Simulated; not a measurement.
# Rutile SnO2, size series (48 atoms): cost and accuracy of settings, part 3 of 3

One fixed geometry of rutile SnO2, size series (48 atoms) is solved on a ladder of settings. A setting counts as converged where the r.m.s. difference of forces stays under 1 % of the r.m.s. force.

Kohn-Sham DFT, PBE, PAW (set soft_2), plane waves.

So far. Step 5 (Functional BLYP): Forces differ from the reference by 33 meV/Å r.m.s., 30 % of their size; the pressure by +5.6 GPa and the gap by +0.036 eV. It took 44 s and 7 cycles; the reference's time can't be set against it, since the two runs asked for unlike analyses. Step 6 (Dispersion D3(BJ)): Forces differ from the reference by 2.4 meV/Å r.m.s., 2.1 % of their size; the pressure by -3.1 GPa.

## Step 8: The reference in detail (continued)

ELF in the ab plane at fractional z = 0.000, with atoms of Sn and O within 0.2 Å of it. It is the smooth field of the valence electrons, not physical close to the nuclei.

Values, 13 rows by 16 columns, each cell a mean:
```
0.10 0.19 0.07 0.04 0.34 0.53 0.33 0.12 0.10 0.19 0.07 0.04 0.34 0.53 0.33 0.12
0.13 0.08 0.03 0.15 0.75 0.64 0.75 0.34 0.13 0.08 0.03 0.15 0.75 0.64 0.75 0.34
0.03 0.08 0.15 0.12 0.51 0.69 0.80 0.39 0.03 0.08 0.15 0.12 0.51 0.69 0.80 0.39
0.14 0.67 0.74 0.54 0.16 0.26 0.25 0.06 0.14 0.67 0.74 0.54 0.16 0.26 0.25 0.06
0.22 0.75 0.55 0.78 0.35 0.03 0.05 0.08 0.22 0.75 0.55 0.78 0.35 0.03 0.05 0.08
0.13 0.32 0.64 0.61 0.16 0.04 0.14 0.17 0.13 0.32 0.64 0.61 0.16 0.04 0.14 0.17
0.01 0.18 0.11 0.05 0.09 0.19 0.19 0.06 0.01 0.18 0.11 0.05 0.09 0.19 0.19 0.06
0.17 0.15 0.05 0.09 0.64 0.76 0.60 0.22 0.17 0.15 0.05 0.09 0.64 0.76 0.60 0.22
0.06 0.04 0.03 0.14 0.70 0.55 0.78 0.44 0.06 0.04 0.03 0.14 0.70 0.55 0.78 0.44
0.05 0.35 0.49 0.25 0.25 0.60 0.61 0.21 0.05 0.35 0.49 0.25 0.25 0.60 0.61 0.21
0.23 0.79 0.62 0.71 0.26 0.06 0.05 0.03 0.23 0.79 0.62 0.71 0.26 0.06 0.05 0.03
0.19 0.58 0.72 0.79 0.30 0.03 0.09 0.16 0.19 0.58 0.72 0.79 0.30 0.03 0.09 0.16
0.04 0.19 0.31 0.27 0.05 0.05 0.17 0.09 0.04 0.19 0.31 0.27 0.05 0.05 0.17 0.09
```
Columns run along a (9.5 Å), rows up along b (9.5 Å). Atoms in or near the plane, at fractional coordinates: Sn at (0.00, 0.00), O at (0.15, 0.15), O at (0.35, 0.35), Sn at (0.00, 0.50), O at (0.15, 0.65), O at (0.35, 0.85), Sn at (0.50, 0.00), O at (0.65, 0.15), O at (0.85, 0.35), Sn at (0.50, 0.50), O at (0.65, 0.65), O at (0.85, 0.85).

Mean Löwdin charges: O -0.81, Sn +1.76 e (they miss 0.51 % of the electrons, so they add up to more than the cell's charge). The largest share in the top eV of filled states is O p (99 % of the projected weight), and in the lowest eV of empty states Sn s (65 % of the projected weight).

## Step 9: Structure statistics

Bonds and neighbours are counted at the geometry of the runs.

Density 7.00 g/cm³, 11.92 Å³ an atom.

g(r), total and by pair (bins of 0.2 Å):

```tsv
r (Å)	total	O-O	O-Sn	Sn-Sn
2.00	4.41	0.00	9.90	0.00
2.20	0.00	0.00	0.00	0.00
2.40	0.00	0.00	0.00	0.00
2.60	0.48	1.07	0.00	0.00
2.80	0.00	0.00	0.00	0.00
3.00	2.96	6.65	0.00	0.00
3.20	0.94	1.41	0.00	2.82
3.40	0.54	1.21	0.00	0.00
3.60	0.99	0.00	2.23	0.00
3.80	1.80	0.00	2.00	8.20
4.00	0.00	0.00	0.00	0.00
4.20	1.97	1.25	3.19	0.00
4.40	0.00	0.00	0.00	0.00
4.60	0.88	1.30	0.67	0.00
4.80	1.94	1.27	2.44	2.55
5.00	1.49	2.21	1.15	0.00
5.20	0.23	0.52	0.00	0.00
5.40	0.88	1.97	0.00	0.00
5.60	0.80	0.00	1.80	0.00
5.80	1.53	1.74	0.00	6.83
6.00	1.43	1.59	1.62	0.00
6.20	0.67	0.00	1.49	0.00
6.40	0.55	0.35	0.70	0.70
6.60	0.71	0.64	0.64	1.27
6.80	0.82	1.84	0.00	0.00
7.00	0.77	0.00	1.73	0.00
7.20	1.10	0.82	1.67	0.00
7.40	2.08	2.09	2.08	2.06
```

Bonds by pair of elements; cutoffs follow the first minimum of g(r), held within bounds set by covalent radii, and pairs that aren't listed don't count as bonded:

```tsv
pair A-B	cutoff (Å)	bonds	mean length (Å)	spread (Å)	shortest (Å)	B about A	A about B
O-Sn	2.48	96	2.05	0.002	2.05	3	6
```

How many atoms have how many bonded neighbours:

```tsv
element	mean	3	6
O	3	32	0
Sn	6	0	16
```

Bond angles (no mean is given where the spread exceeds 20°):

```tsv
angle	count	mean (°)	spread (°)
O-Sn-O	240	-	-
Sn-O-Sn	96	120	12.8
```

Rings of the network by King's shortest-path rule, up to 12 atoms, one path for each pair of neighbours; H, halogens, alkali and alkaline-earth atoms are left out, and the last column divides by all other atoms, bonded or not:

```tsv
ring size (atoms)	rings	per network atom
4	16	0.333
6	64	1.33
8	43	0.896
```

With the cutoffs above, all O atoms have 3 and all Sn atoms have 6 bonded neighbours. Rings of 6 atoms are the most common (52 % of those counted); sizes run from 4 to 8.

A closer look about O18, picked at random: 13 atoms, nearest first, numbered in the order of the input, with positions taken from that point.

```tsv
atom	x	y	z	distance (Å)	bonds	Löwdin charge (e)	Fx	Fy	Fz (eV/Å)
O18	0.00	0.00	0.00	0.00	3	-0.81	-0.169	0.169	0.000
Sn37	0.91	-0.91	-1.59	2.05	6	1.76	0.000	0.000	0.000
Sn43	0.91	-0.91	1.59	2.05	6	1.76	0.000	0.000	0.000
Sn14	-1.45	1.45	0.00	2.06	6	1.76	0.000	0.000	0.000
O29	1.83	-1.83	0.00	2.59	3	-0.81	0.169	-0.169	0.000
O16	-0.54	2.37	-1.59	2.91	3	-0.81	0.169	0.169	0.000
O22	-0.54	2.37	1.59	2.91	3	-0.81	0.169	0.169	0.000
O39	2.37	0.54	-1.59	2.91	3	-0.81	-0.169	-0.169	0.000
O45	2.37	0.54	1.59	2.91	3	-0.81	-0.169	-0.169	0.000
O15	-2.37	0.54	-1.59	2.91	3	-0.81	-0.169	-0.169	0.000
O21	-2.37	0.54	1.59	2.91	3	-0.81	-0.169	-0.169	0.000
O4	-0.54	-2.37	-1.59	2.91	3	-0.81	0.169	0.169	0.000
O10	-0.54	-2.37	1.59	2.91	3	-0.81	0.169	0.169	0.000
```

The column of bonds counts only the pairs O-Sn within 2.48 Å; other neighbours, such as metal atoms beside each other in a compound, aren't counted, and periodic images can show an atom twice.

## Step 10: Results

* free energy per atom: -2386.3001 eV/atom
* density: 7.001 g/cm³
* pressure: 10.96 GPa
* r.m.s. force component: 0.1124 eV/Å
* gap (highest filled to lowest empty level): 1.279 eV
* wall time of the 5 DFT runs: 2.8 min

In words: No finished run tests a higher cutoff or a denser k-mesh on its own, so convergence there is open. Of the numerical variants, Γ point alone (55 %) lies over 1 %. Among the changes of functional, dispersion, potentials or spin set against this reference, functional BLYP moves the forces most, by 33 meV/Å r.m.s. (30 %).

Between filled and empty levels lie 1.28 eV on the run's k-points; the mesh holds the band edges only if they fold onto it, so the gap at this level can be narrower or closed, while semilocal functionals tend to narrow gaps against experiment. With the cutoffs above, all O atoms have 3 and all Sn atoms have 6 bonded neighbours.

What to keep in mind: The geometry was built by rule and isn't relaxed at this level: its force components are 0.11 eV/Å r.m.s. The pressure of 11 GPa says that the cell would expand at this level of theory. Charged cells carry a uniform neutralising background, with no correction for images.

Wall times in the study that this comes from, which may hold more runs than are used here (SnO2, 48 atoms, cutoff 420 eV):

| run | level | charge | k-mesh | hardware | wall time |
| --- | --- | --- | --- | --- | --- |
| SCF and DOS | PBE | 0 | 1×1×2 | 4 threads of Arm Neoverse N1, shared host | 28 s |
| SCF and DOS (altered settings) | PBE | 0 | 1×1×1 | 4 threads of Arm Neoverse N1, overloaded host | 16 s |
| SCF and DOS | PBE, spin-polarised | -1 | 1×1×2 | 4 threads of Arm Neoverse N1, shared host | 48 s |
| SCF and DOS | BLYP | 0 | 1×1×2 | 4 threads of Arm Neoverse N1, overloaded host | 44 s |
| SCF and DOS | PBE+D3(BJ) | 0 | 1×1×2 | 4 threads of Arm Neoverse N1, shared host | 30 s |

[Logs are printed without paths, hosts, clocks, repeated set-up lines and the standing remarks that a program may print on its own settings, such as how far it seeks lower states.]

[Hosts, paths, dates, database ids (printed as entryN), source tags and the programs' standing remarks are cut or masked in the printed files.]
